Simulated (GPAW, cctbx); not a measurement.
# MgS under hydrostatic strain (PBE): the mean inner potential

Strain changes the phase that electron holography measures. Question: does V₀ of MgS scale with the atom density n, as it must for free atoms?

MgS (Fm-3m, 8 atoms in the cube) is run at 7 fixed lattice constants; settings at the smallest: PBE, 600 eV, 8×8×8 k-points, Fermi–Dirac width 0.02 eV. All densities: GPAW, PBE, all-electron density rebuilt from PAW, static atoms, no spin–orbit coupling; “free” means superposed spherical PBE atoms. V₀ of the crystal comes from an unrelaxed slab of 16 atoms, normal [001] (PBE, 500 eV, 4×4×1 k-points, Fermi–Dirac width 0.02 eV).

| a (Å) | n (atoms per 100 Å³) | V₀ free (V) | V₀ crystal (V) |
| --- | --- | --- | --- |
| 5.0208 | 6.321 | 15.38 | 12.73 |
| 5.0993 | 6.033 | 14.68 | 12.18 |
| 5.1672 | 5.799 | 14.11 | 11.74 |
| 5.2300 | 5.592 | 13.61 | 11.34 |
| 5.2980 | 5.380 | 13.09 | 10.95 |
| 5.4392 | 4.971 | 12.10 | 10.19 |

**Problem.** Fit V₀ of the crystal against n and predict it at a = 5.3660 Å.

Take x = n − 5.6. Least squares by hand for V₀ = A + B·x, n = 6: Σx = 0.4960, Σy = 69.130, Σx² = 1.19104, Σxy = 7.879. B = (nΣxy − ΣxΣy)/(nΣx² − (Σx)²) = 1.882, A = (Σy − BΣx)/n = 11.366. Residuals: +0.01, 0.00, 0.00, -0.01, 0.00, +0.01 V.

At x = -0.422 the line gives 10.57 V.

The withheld run gives 10.57 V: the line misses by +0.01 V, on a range of 2.54 V across the series. Its full row: a (Å) 5.3660, n (atoms per 100 Å³) 5.178, V₀ free (V) 12.60, V₀ crystal (V) 10.57.

Free atoms give V₀ ∝ n exactly (2.433 V per unit of n). The crystal follows n^0.93, close to proportion. Bonding and surfaces lower V₀ by 16 % at the largest cell and 17 % at the smallest. The slab's surface dipoles are part of these values.

Wall times in the study that this comes from, which may hold more runs than are used here (MgS), on shared hosts:

| program | run | level | atoms | k-mesh | cutoff | hardware | runs | wall time |
| --- | --- | --- | --- | --- | --- | --- | --- | --- |
| GPAW | SCF and density | PBE | 2 | 8×8×8 | 600 eV | 4 MPI ranks of Arm Neoverse N1 | 4 | 10 to 17 s each |
| cctbx | structure factors | – | – | – | – | 1 thread of Arm Neoverse N1 | 7 | 0.46 to 0.76 s each |
| GPAW | slab of the crystal | PBE | – | 4×4×1 | 500 eV | 4 MPI ranks of Arm Neoverse N1 | 7 | 2.5 to 3.8 min each |
| GPAW | SCF and density | PBE | 2 | 7×7×7 | 600 eV | 4 MPI ranks of Arm Neoverse N1 | 3 | 10 to 18 s each |

Each time is that of one step. Some steps read the files of earlier runs, which need not all be listed here.
